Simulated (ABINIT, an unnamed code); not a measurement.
Entries from a set of simulations; values are calculated unless marked as measured.

### SnGeTe3 (Pm-3m): zone-centre phonons

It takes space group Pm-3m (No. 221, cubic). The conventional cell has a = 5.336 Å, b = 5.336 Å, c = 5.336 Å, α = 90.00°, β = 90.00°, γ = 90.00°. Sn has 12 Te at 3.77 Å nearest. Nearest to Ge lie 6 Te at 2.67 Å. Te has 2 Ge at 2.67 Å nearest. Farther neighbours and most contacts between anions are not listed.

```xyz
5
Lattice="5.3361 0.0000 0.0000 0.0000 5.3361 0.0000 0.0000 0.0000 5.3361" Properties=species:S:1:pos:R:3 pbc="T T T"
Sn    0.0000    0.0000    0.0000
Ge    2.6681    2.6681    2.6681
Te    2.6681    2.6681    0.0000
Te    2.6681    0.0000    2.6681
Te    0.0000    2.6681    2.6681
```

```yaml
method: DFT LDA, scalar-relativistic, plane waves, HGH norm-conserving pseudopotentials
program: ABINIT 10.8.3
settings_of_one_run: cutoff 20 Ha, 4×4×4 k-mesh, nonlocal form Legendre, fermi-dirac occupations, smearing width 0.01 Ha, q point (0, 0, 0), tolvrs 1.00e-10
notes: The structure was built from a prototype and need not be the compound’s stable phase. The program’s warnings: Pseudopotential file pspxc: 1, not equal TO input ixc: 7 
. Spin-orbit coupling is left out, which can matter for the heavy elements here. The HGH files keep few electrons and have no core correction, which is cheap but rough for Ge and Sn. In a metal the frequencies hang on the k mesh and the smearing, most of all near Kohn anomalies.
space_group_after_relaxation: Pm-3m
volume_per_atom: 30.4 Å³
highest_optical_zone_centre_mode_no_lo_to_term: 144.9 cm⁻¹
lowest_optical_zone_centre_mode: -98.6 cm⁻¹
imaginary_optical_modes_at_the_zone_centre_no_q_mesh_in_this_session: yes
```

At the LDA level the optical modes of SnGeTe3 (Pm-3m) at the zone centre run from 99i to 145 cm⁻¹, so the structure is a saddle point, with 9 modes beyond 10i cm⁻¹ there. These are harmonic frequencies: anharmonic shifts and widths and the lattice's thermal expansion are left out.

Wall times in the study that this comes from, which may hold more runs than are used here (LDA, SnGeTe3, 5 atoms), on shared hosts:

| program | run | k-mesh | cutoff | hardware | runs | wall time |
| --- | --- | --- | --- | --- | --- | --- |
| unnamed code | SCF | 4×4×4 | 1120 eV | 4 threads of Arm Neoverse V2 | 1 | 3.8 s |
| unnamed code | cell relaxation | 6×6×6 | 1120 eV | 4 threads of Arm Neoverse V2 | 1 | 24 s |

Each time is that of one step. Some steps read the files of earlier runs, which need not all be listed here.

[Host names and launcher messages were left out of these logs when they were recorded.]

[Logs are printed without paths, hosts, clocks, repeated set-up lines and the standing remarks that a program may print on its own settings, such as how far it seeks lower states.]

[Hosts, paths, dates, database ids (printed as entryN), source tags and the programs' standing remarks are cut or masked in the printed files.]
